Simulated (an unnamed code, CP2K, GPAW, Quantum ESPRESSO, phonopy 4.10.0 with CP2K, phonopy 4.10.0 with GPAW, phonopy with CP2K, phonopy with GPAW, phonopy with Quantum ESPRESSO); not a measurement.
# CaAgH3 (Pm-3m): zone-centre modes from displaced atoms, part 2 of 2

Wanted: relaxed cell and Γ modes of CaAgH3 (Pm-3m), from more than one program.

Quantum ESPRESSO 7.5; DFT LDA, scalar-relativistic, plane waves, JTH PAW pseudopotentials (first level; the others are named where they enter).

So far, highest optical zone-centre mode (no LO-TO term) (cm⁻¹): step 5 (force constants by phonopy, Quantum ESPRESSO LDA (own cell)) 1705.

The structure was built from a prototype and need not be the compound's stable phase.

**7. Forces on displaced atoms, GPAW LDA (own cell)**

Level of this step: DFT LDA, scalar-relativistic, plane waves, GPAW PAW setups (GPAW).

Contents of forces.py:

```python
import os
import numpy as np
from ase.io import read, write
from gpaw import GPAW, PW, FermiDirac
from glob import glob
from ase.parallel import parprint, world

def calculator(label):
    return GPAW(mode=PW(650), xc='LDA', kpts={'size': (8, 8, 8), 'gamma': True}, occupations=FermiDirac(0.01),
                convergence={'forces': 1e-4, 'density': 1e-7}, maxiter=200, txt=label + '.txt')

forces = []
for name in sorted(glob('POSCAR-*')):
    atoms = read(name, format='vasp')
    atoms.calc = calculator(name.replace('POSCAR', 'disp'))
    forces.append(atoms.get_forces())
    parprint(name, 'energy', round(atoms.get_potential_energy(), 6), 'eV  largest force', round(float(abs(forces[-1]).max()), 5), 'eV/A', flush=True)
if world.rank == 0:
    np.save('forces.npy', np.array(forces))
```

Contents of POSCAR:

```
Ag Ca H 
 1.0000000000000000
     4.0176550000000022    0.0000000000000000    0.0000000000000000
     0.0000000000000000    4.0176550000000022    0.0000000000000000
     0.0000000000000000    0.0000000000000000    4.0176550000000022
 Ag  Ca  H  
   1   1   3
Direct
  0.0000000000000000  0.0000000000000000  0.0000000000000000
  0.5000000000000000  0.5000000000000000  0.5000000000000000
  0.5000000000000000  0.5000000000000000  0.0000000000000000
  0.5000000000000000  0.0000000000000000  0.5000000000000000
  0.0000000000000000  0.5000000000000000  0.5000000000000000
```

Contents of displace.py:

```python
import phonopy
from phonopy.interface.calculator import read_crystal_structure, write_supercells_with_displacements

cell, info = read_crystal_structure('POSCAR', interface_mode='vasp')
ph = phonopy.Phonopy(cell, supercell_matrix=[1, 1, 1], primitive_matrix='P')
ph.generate_displacements(distance=0.02)
write_supercells_with_displacements('vasp', ph.supercell, ph.supercells_with_displacements)
ph.save('phonopy_disp.yaml')
print(len(ph.supercells_with_displacements), 'displaced supercells of', len(ph.supercell), 'atoms')
```

Launch:

```sh
$ python displace.py
$ mpirun -n 4 gpaw python forces.py
```

Log:

```text
POSCAR-001 energy -15.19804 eV  largest force 0.02647 eV/A
POSCAR-002 energy -15.1956 eV  largest force 0.21769 eV/A
POSCAR-003 energy -15.19687 eV  largest force 0.14825 eV/A
```

Numbers from this step:

```
net force left over, by displaced cell : 0, 0, 0 eV/Å
```

The largest force components lie between 0.026 and 0.22 eV/Å. The forces are taken at 650 eV, well under the cutoff of the relaxation, so they carry a larger basis error.

**8. Force constants by phonopy, GPAW LDA (own cell)**

Contents of phonons.py:

```python
import numpy as np
import phonopy

ph = phonopy.load('phonopy_disp.yaml', produce_fc=False, is_nac=False)
f = np.load('forces.npy')
ph.forces = f - f.mean(axis=1, keepdims=True)
ph.produce_force_constants()
ph.symmetrize_force_constants()
ph.run_qpoints([[0, 0, 0]])
print('THz', np.round(ph.qpoints.frequencies[0], 3))
ph.set_irreps([0, 0, 0], degeneracy_tolerance=0.05)
ph.show_irreps()
```

Launch:

```sh
$ python phonons.py
```

Log:

```text
THz [-18.926 -18.926 -18.926 -18.304 -18.304 -18.304  -0.      0.      0.
   3.205   3.205   3.205  51.007  51.007  51.007]

-------------------------------
  Irreducible representations
-------------------------------
q-point: [0. 0. 0.]
Point group: m-3m
Point group at q-point: m-3m

Original rotation matrices:

     1         2         3         4         5         6
 --------  --------  --------  --------  --------  --------
  1  0  0  -1  0  0   0 -1  0   0  1  0  -1  0  0   1  0  0
  0  1  0   0 -1  0   1  0  0  -1  0  0   0 -1  0   0  1  0
  0  0  1   0  0 -1   0  0  1   0  0 -1   0  0  1   0  0 -1

     7         8         9        10        11        12
 --------  --------  --------  --------  --------  --------
  0  1  0   0 -1  0   1  0  0  -1  0  0   0 -1  0   0  1  0
 -1  0  0   1  0  0   0 -1  0   0  1  0  -1  0  0   1  0  0
  0  0  1   0  0 -1   0  0 -1   0  0  1   0  0 -1   0  0  1

    13        14        15        16        17        18
 --------  --------  --------  --------  --------  --------
 -1  0  0   1  0  0   0  1  0   0 -1  0   0  0  1   0  0 -1
  0  1  0   0 -1  0   1  0  0  -1  0  0   1  0  0  -1  0  0
  0  0 -1   0  0  1   0  0 -1   0  0  1   0  1  0   0 -1  0

    19        20        21        22        23        24
 --------  --------  --------  --------  --------  --------
  0  0  1   0  0 -1   0  0  1   0  0 -1   0  0  1   0  0 -1
  0 -1  0   0  1  0  -1  0  0   1  0  0   0  1  0   0 -1  0
  1  0  0  -1  0  0   0 -1  0   0  1  0  -1  0  0   1  0  0

    25        26        27        28        29        30
 --------  --------  --------  --------  --------  --------
  0  0 -1   0  0  1   0  0 -1   0  0  1   0  0 -1   0  0  1
  1  0  0  -1  0  0   0 -1  0   0  1  0  -1  0  0   1  0  0
  0 -1  0   0  1  0  -1  0  0   1  0  0   0  1  0   0 -1  0

    31        32        33        34        35        36
 --------  --------  --------  --------  --------  --------
  0  0 -1   0  0  1   0  1  0   0 -1  0   1  0  0  -1  0  0
[...]
37        38        39        40        41        42
 --------  --------  --------  --------  --------  --------
[...]
43        44        45        46        47        48
 --------  --------  --------  --------  --------  --------
[...]
Transformation matrix:

 1.000  0.000  0.000
 0.000  1.000  0.000
 0.000  0.000  1.000

Rotation matrices after transformation matrix:

     E         i        C4        S4       C4^2       sgh
 --------  --------  --------  --------  --------  --------
[...]
C4        S4       C4^2       sgh       C2        sgd
 --------  --------  --------  --------  --------  --------
[...]
C4^2       sgh       C2        sgd       C3        S6
 --------  --------  --------  --------  --------  --------
[...]
C2        sgd       C3        S6        C4        S4
 --------  --------  --------  --------  --------  --------
[...]
C3        S6        C2        sgd       C3        S6
 --------  --------  --------  --------  --------  --------
[...]
C4        S4        C3        S6        C4        S4
 --------  --------  --------  --------  --------  --------
[...]
0  1  0   0 -1  0   0  0  1   0  0 -1   0  0  1   0  0 -1
  1  0  0  -1  0  0   1  0  0  -1  0  0   0 -1  0   0  1  0

    C3        S6        C2        sgd       C3        S6
 --------  --------  --------  --------  --------  --------
  0 -1  0   0  1  0  -1  0  0   1  0  0   0 -1  0   0  1  0
  0  0  1   0  0 -1   0  0  1   0  0 -1   0  0 -1   0  0  1
 -1  0  0   1  0  0   0  1  0   0 -1  0   1  0  0  -1  0  0

    C2        sgd       C3        S6        C4        S4
 --------  --------  --------  --------  --------  --------
 -1  0  0   1  0  0   0  1  0   0 -1  0   1  0  0  -1  0  0
  0  0 -1   0  0  1   0  0 -1   0  0  1   0  0 -1   0  0  1
  0 -1  0   0  1  0  -1  0  0   1  0  0   0  1  0   0 -1  0

Character table:

  1 ( -18.926): T2u
    ( 3,   0.0) ( 3, 180.0) ( 1, 180.0) ( 1,   0.0) ( 1, 180.0) ( 1,   0.0)
    ( 1, 180.0) ( 1,   0.0) ( 1, 180.0) ( 1,   0.0) ( 1,   0.0) ( 1, 180.0)
    ( 1, 180.0) ( 1,   0.0) ( 1,   0.0) ( 1, 180.0) ( 0,   0.0) ( 0,   0.0)
    ( 1,   0.0) ( 1, 180.0) ( 0,   0.0) ( 0,   0.0) ( 1, 180.0) ( 1,   0.0)
    ( 0,   0.0) ( 0,   0.0) ( 1,   0.0) ( 1, 180.0) ( 0,   0.0) ( 0,   0.0)
    ( 1, 180.0) ( 1,   0.0) ( 0,   0.0) ( 0,   0.0) ( 1, 180.0) ( 1,   0.0)
    ( 0,   0.0) ( 0,   0.0) ( 1,   0.0) ( 1, 180.0) ( 0,   0.0) ( 0,   0.0)
    ( 1,   0.0) ( 1, 180.0) ( 0,   0.0) ( 0,   0.0) ( 1, 180.0) ( 1,   0.0)

  4 ( -18.304): T1u
    ( 3,   0.0) ( 3, 180.0) ( 1,   0.0) ( 1, 180.0) ( 1, 180.0) ( 1,   0.0)
    ( 1,   0.0) ( 1, 180.0) ( 1, 180.0) ( 1,   0.0) ( 1, 180.0) ( 1,   0.0)
    ( 1, 180.0) ( 1,   0.0) ( 1, 180.0) ( 1,   0.0) ( 0,   0.0) ( 0,   0.0)
    ( 1, 180.0) ( 1,   0.0) ( 0,   0.0) ( 0,   0.0) ( 1,   0.0) ( 1, 180.0)
    ( 0,   0.0) ( 0,   0.0) ( 1, 180.0) ( 1,   0.0) ( 0,   0.0) ( 0,   0.0)
    ( 1,   0.0) ( 1, 180.0) ( 0,   0.0) ( 0,   0.0) ( 1,   0.0) ( 1, 180.0)
    ( 0,   0.0) ( 0,   0.0) ( 1, 180.0) ( 1,   0.0) ( 0,   0.0) ( 0,   0.0)
    ( 1, 180.0) ( 1,   0.0) ( 0,   0.0) ( 0,   0.0) ( 1,   0.0) ( 1, 180.0)

  7 (  -0.000): T1u
[...]
10 (   3.205): T1u
[...]
13 (  51.007): T1u
    ( 3,   0.0) ( 3, 180.0) ( 1,   0.0) ( 1, 180.0) ( 1, 180.0) ( 1,   0.0)
    ( 1,   0.0) ( 1, 180.0) ( 1, 180.0) ( 1,   0.0) ( 1, 180.0) ( 1,   0.0)
    ( 1, 180.0) ( 1,   0.0) ( 1, 180.0) ( 1,   0.0) ( 0,   0.0) ( 0,   0.0)
    ( 1, 180.0) ( 1,   0.0) ( 0,   0.0) ( 0,   0.0) ( 1,   0.0) ( 1, 180.0)
    ( 0,   0.0) ( 0,   0.0) ( 1, 180.0) ( 1,   0.0) ( 0,   0.0) ( 0,   0.0)
    ( 1,   0.0) ( 1, 180.0) ( 0,   0.0) ( 0,   0.0) ( 1,   0.0) ( 1, 180.0)
    ( 0,   0.0) ( 0,   0.0) ( 1, 180.0) ( 1,   0.0) ( 0,   0.0) ( 0,   0.0)
    ( 1, 180.0) ( 1,   0.0) ( 0,   0.0) ( 0,   0.0) ( 1,   0.0) ( 1, 180.0)
```

Worked out from the results:

```yaml
highest_optical_zone_centre_mode_no_lo_to_term: 1701 cm⁻¹
lowest_optical_zone_centre_mode: -631.3 cm⁻¹
```

No LO-TO term; unit eigenvectors of the mass-weighted matrix. The modes at Γ (shares of kinetic energy by element, %) (negative means imaginary):

```csv
mode,frequency (cm⁻¹),symmetry,Ag %,Ca %,H %
1,-631.3,T2u,0,0,100
2,-631.3,T2u,0,0,100
3,-631.3,T2u,0,0,100
4,-610.6,T1u,2,0,98
5,-610.6,T1u,2,0,98
6,-610.6,T1u,2,0,98
7,0.0,T1u,71,27,2
8,0.0,T1u,71,27,2
9,0.0,T1u,71,27,2
10,106.9,T1u,27,71,2
11,106.9,T1u,27,71,2
12,106.9,T1u,27,71,2
13,1701.4,T1u,0,2,98
14,1701.4,T1u,0,2,98
15,1701.4,T1u,0,2,98
```

The highest optical mode goes from 1705 cm⁻¹ in the first level to 1701 cm⁻¹, in a cell 0.8 % larger, which alone would push it that way.

**9. The two compared: Quantum ESPRESSO LDA JTH PAW 40 (own cell) and GPAW LDA 650 (own cell)**

Both runs label their modes, so like is set beside like.

Worked out from the results:

```yaml
root_mean_square_difference: 4.57 cm⁻¹
largest_difference: 8.09 cm⁻¹
```

Optical modes, paired by symmetry label. Frequencies side by side, by row:

```csv
q (reciprocal lattice),mode,Quantum ESPRESSO LDA JTH PAW 40 (own cell) (cm⁻¹),GPAW LDA 650 (own cell) (cm⁻¹)
0 0 0,1,-623.2,-631.3
0 0 0,2,-623.2,-631.3
0 0 0,3,-623.2,-631.3
0 0 0,4,-610.6,-610.6
0 0 0,5,-610.6,-610.6
0 0 0,6,-610.6,-610.6
0 0 0,10,108.8,106.9
0 0 0,11,108.8,106.9
0 0 0,12,108.8,106.9
0 0 0,13,1705,1701
0 0 0,14,1705,1701
0 0 0,15,1705,1701
```

The largest difference on the solved modes is 8.1 cm⁻¹, 0.47 % of the first level's highest frequency, on a mode that goes from 623i to 631i cm⁻¹.

**10. Displaced cells, CP2K GFN1-xTB**

Extended tight binding keeps a minimal basis and fitted matrix elements, to save cost against DFT; its parameters were fitted to molecules.

This step: GFN1-xTB tight binding, periodic (CP2K 2026.2).

Contents of forces.py:

```python
import os
import numpy as np
from ase.io import read, write
from ase.calculators.cp2k import CP2K
from glob import glob

INP = '''&FORCE_EVAL
 &DFT
  &QS
   METHOD xTB
   EPS_DEFAULT 1E-12
   &XTB
    GFN_TYPE 1
    DO_EWALD T
    CHECK_ATOMIC_CHARGES F
   &END
  &END
  &POISSON
   &EWALD
    EWALD_TYPE SPME
    ALPHA 1.0
    GMAX 75
   &END
  &END
  &KPOINTS
   SCHEME MONKHORST-PACK 8 8 8
   GAMMA_CENTERED T
  &END
  &SCF
   EPS_SCF 1E-6
   SCF_GUESS ATOMIC
   ADDED_MOS 10
   &DIAGONALIZATION
   &END
   &MIXING
    METHOD BROYDEN_MIXING
    ALPHA 0.2
    NBUFFER 10
   &END
   &SMEAR
    METHOD FERMI_DIRAC
    ELECTRONIC_TEMPERATURE 300
   &END
  &END
 &END
&END'''

def calculator(label):
    return CP2K(command='mpirun -n 4 cp2k.psmp -s', label=label, xc=None, basis_set=None, basis_set_file=None, potential_file=None,
                pseudo_potential=None, cutoff=None, max_scf=200, poisson_solver=None, stress_tensor=False, print_level='MEDIUM', inp=INP)

forces = []
for name in sorted(glob('POSCAR-*')):
    atoms = read(name, format='vasp')
    atoms.calc = calculator(name.replace('POSCAR', 'disp'))
    forces.append(atoms.get_forces())
    print(name, 'energy', round(atoms.get_potential_energy(), 6), 'eV  largest force', round(float(abs(forces[-1]).max()), 5), 'eV/A', flush=True)
    atoms.calc.close()
np.save('forces.npy', np.array(forces))
```

Contents of POSCAR:

```
Ag Ca H 
 1.0000000000000000
     4.0064813999999984    0.0000000000000000    0.0000000000000000
     0.0000000000000000    4.0064813999999984    0.0000000000000000
     0.0000000000000000    0.0000000000000000    4.0064813999999984
 Ag  Ca  H  
   1   1   3
Direct
  0.0000000000000000  0.0000000000000000  0.0000000000000000
  0.5000000000000000  0.5000000000000000  0.5000000000000000
  0.5000000000000000  0.5000000000000000  0.0000000000000000
  0.5000000000000000  0.0000000000000000  0.5000000000000000
  0.0000000000000000  0.5000000000000000  0.5000000000000000
```

displace.py: that of step 7 with these lines changed.

```diff
@@ -5,3 +5,3 @@
 ph = phonopy.Phonopy(cell, supercell_matrix=[1, 1, 1], primitive_matrix='P')
-ph.generate_displacements(distance=0.02)
+ph.generate_displacements(distance=0.03)
 write_supercells_with_displacements('vasp', ph.supercell, ph.supercells_with_displacements)
```

Launch:

```sh
$ python displace.py
$ python forces.py
```

Log:

```text
POSCAR-001 energy -162.83616 eV  largest force 0.01016 eV/A
POSCAR-002 energy -162.835284 eV  largest force 0.07633 eV/A
POSCAR-003 energy -162.835221 eV  largest force 0.07618 eV/A
```

The largest force components lie between 0.010 and 0.076 eV/Å.

**11. Force constants by phonopy, CP2K GFN1-xTB**

phonons.py is that of step 8.

Launch:

```sh
$ python phonons.py
```

Log:

```text
THz [-9.739 -9.739 -9.739 -0.69  -0.69  -0.69  -0.    -0.     0.     1.065
  1.065  1.065 30.558 30.558 30.558]

-------------------------------
  Irreducible representations
-------------------------------
q-point: [0. 0. 0.]
Point group: m-3m
Point group at q-point: m-3m

Original rotation matrices:

     1         2         3         4         5         6
 --------  --------  --------  --------  --------  --------
  1  0  0  -1  0  0   0 -1  0   0  1  0  -1  0  0   1  0  0
  0  1  0   0 -1  0   1  0  0  -1  0  0   0 -1  0   0  1  0
  0  0  1   0  0 -1   0  0  1   0  0 -1   0  0  1   0  0 -1

     7         8         9        10        11        12
 --------  --------  --------  --------  --------  --------
[...]
13        14        15        16        17        18
 --------  --------  --------  --------  --------  --------
[...]
37        38        39        40        41        42
[...]
43        44        45        46        47        48
[...]
Transformation matrix:

 1.000  0.000  0.000
 0.000  1.000  0.000
[...]
C2        sgd       C3        S6        C4        S4
[...]
C3        S6        C2        sgd       C3        S6
[...]
C4        S4        C3        S6        C4        S4
[...]
C3        S6        C2        sgd       C3        S6
 --------  --------  --------  --------  --------  --------
[...]
C2        sgd       C3        S6        C4        S4
 --------  --------  --------  --------  --------  --------
[...]
0  0 -1   0  0  1   0  0 -1   0  0  1   0  0 -1   0  0  1
  0 -1  0   0  1  0  -1  0  0   1  0  0   0  1  0   0 -1  0

Character table:

  1 (  -9.739): T1u
    ( 3,   0.0) ( 3, 180.0) ( 1,   0.0) ( 1, 180.0) ( 1, 180.0) ( 1,   0.0)
    ( 1,   0.0) ( 1, 180.0) ( 1, 180.0) ( 1,   0.0) ( 1, 180.0) ( 1,   0.0)
    ( 1, 180.0) ( 1,   0.0) ( 1, 180.0) ( 1,   0.0) ( 0,   0.0) ( 0,   0.0)
[...]
4 (  -0.690): T1u
[...]
7 (  -0.000): T1u
[...]
10 (   1.065): T2u
[...]
13 (  30.558): T1u
[...]
( 0,   0.0) ( 0,   0.0) ( 1, 180.0) ( 1,   0.0) ( 0,   0.0) ( 0,   0.0)
    ( 1, 180.0) ( 1,   0.0) ( 0,   0.0) ( 0,   0.0) ( 1,   0.0) ( 1, 180.0)
```

Numbers from this step:

```yaml
highest_optical_zone_centre_mode_no_lo_to_term: 1019 cm⁻¹
lowest_optical_zone_centre_mode: -324.9 cm⁻¹
```

No LO-TO term; unit eigenvectors of the mass-weighted matrix. Modes at Γ, with each element's share of the kinetic energy (negative means imaginary):

```csv
mode,frequency (cm⁻¹),symmetry,Ag %,Ca %,H %
1,-324.9,T1u,1,1,98
2,-324.9,T1u,1,1,98
3,-324.9,T1u,1,1,98
4,-23.0,T1u,28,71,1
5,-23.0,T1u,28,71,1
6,-23.0,T1u,28,71,1
7,0.0,T1u,71,27,2
8,0.0,T1u,71,27,2
9,0.0,T1u,71,27,2
10,35.5,T2u,0,0,100
11,35.5,T2u,0,0,100
12,35.5,T2u,0,0,100
13,1019.3,T1u,0,1,99
14,1019.3,T1u,0,1,99
15,1019.3,T1u,0,1,99
```

Displacements in mode 2 (-324.9 cm⁻¹), the largest set to 1:
```
Ag1  0.00  0.00 -0.01
Ca2  0.00  0.00 -0.03
H3   0.00  0.09  0.31
H4   0.00  0.03  1.00
H5   0.00  0.09  1.00
```

Displacements in mode 14 (1019.3 cm⁻¹), the largest set to 1:
```
Ag1  0.00  0.00  0.00
Ca2  0.00 -0.02  0.01
H3   0.00 -0.16 -0.70
H4   0.00  1.00  0.11
H5   0.00 -0.16  0.11
```

The highest optical mode goes from 1705 cm⁻¹ in the first level to 1019 cm⁻¹ in the same cell, which was relaxed with LDA and not with GFN1-xTB.

**12. Side by side: Quantum ESPRESSO LDA JTH PAW 40 (own cell) and CP2K GFN1-xTB**

Numbers from this step:

```yaml
root_mean_square_difference: 500.9 cm⁻¹
largest_difference: 685.9 cm⁻¹
```

Optical modes, paired by symmetry label. Frequencies side by side, by row:

```csv
q (reciprocal lattice),mode,Quantum ESPRESSO LDA JTH PAW 40 (own cell) (cm⁻¹),CP2K GFN1-xTB (cm⁻¹)
0 0 0,1,-623.2,35.52
0 0 0,2,-623.2,35.52
0 0 0,3,-623.2,35.52
0 0 0,4,-610.6,-324.9
0 0 0,5,-610.6,-324.9
0 0 0,6,-610.6,-324.9
0 0 0,10,108.8,-23.01
0 0 0,11,108.8,-23.01
0 0 0,12,108.8,-23.01
0 0 0,13,1705,1019
0 0 0,14,1705,1019
0 0 0,15,1705,1019
```

The largest difference on the solved modes is 685.9 cm⁻¹, 40 % of the first level's highest frequency, on a mode that goes from 1705 to 1019 cm⁻¹.

**13. The ladder**

Results are set side by side.

Optical modes at the zone centre, no LO-TO term. Levels:

```csv
level,volume (Å³/atom),highest (cm⁻¹),median (cm⁻¹),lowest optical (cm⁻¹),imaginary modes
Quantum ESPRESSO LDA JTH PAW 40 (own cell),12.86,1705,-250.9,-623.2,6
GPAW LDA 650 (own cell),12.97,1701,-251.8,-631.3,6
CP2K GFN1-xTB,12.86,1019,6.3,-324.9,6
```

The highest mode spans 1019.3 to 1705.3 cm⁻¹ over the rows.

**14. Results**

```yaml
space_group_after_relaxation: Pm-3m
highest_and_lowest_optical_mode_quantum_espresso_lda_jth_paw_40_own_cell: 1705 and -623 cm⁻¹
highest_and_lowest_optical_mode_gpaw_lda_650_own_cell: 1701 and -631 cm⁻¹
highest_and_lowest_optical_mode_cp2k_gfn1_xtb: 1019 and -325 cm⁻¹
highest_optical_zone_centre_mode_no_lo_to_term_first_level: 1705 cm⁻¹
```

In words: With Quantum ESPRESSO LDA the optical modes of CaAgH3 at the zone centre run from 623i to 1705 cm⁻¹, so the structure is a saddle point at this level. Without the LO-TO term the highest polar mode is the transverse one. In the first level's cell, CP2K GFN1-xTB misses Quantum ESPRESSO LDA JTH PAW 40 by 29 % of its highest frequency (root mean square). Each in its own relaxed cell, GPAW LDA 650 misses Quantum ESPRESSO LDA JTH PAW 40 by 0.27 % of its highest frequency (root mean square). GPAW LDA 650 (own cell) and CP2K GFN1-xTB stand 29 % apart by the same measure. Imaginary modes count as negative numbers here; near zero a small change of the force constants moves a frequency far, so these shares overstate differences in soft modes and another measure could rank the levels otherwise. Every level has imaginary modes at the zone centre, so this structure is a saddle point. No LO-TO term was added to the displaced-cell results, so polar modes near Γ lack their splitting. Fitted and semiempirical models are trusted only near the systems that they were fitted to. These are harmonic frequencies at zero temperature: anharmonic shifts and linewidths and thermal expansion are left out. The unnamed code's run uses PAW files made for PBE under another functional. The structure is a hypothetical one, built on a prototype.

[Host names and launcher messages were left out of these logs when they were recorded.]

[Logs are printed without paths, hosts, clocks, repeated set-up lines and the standing remarks that a program may print on its own settings, such as how far it seeks lower states.]

[Hosts, paths, dates, database ids (printed as entryN), source tags and the programs' standing remarks are cut or masked in the printed files.]
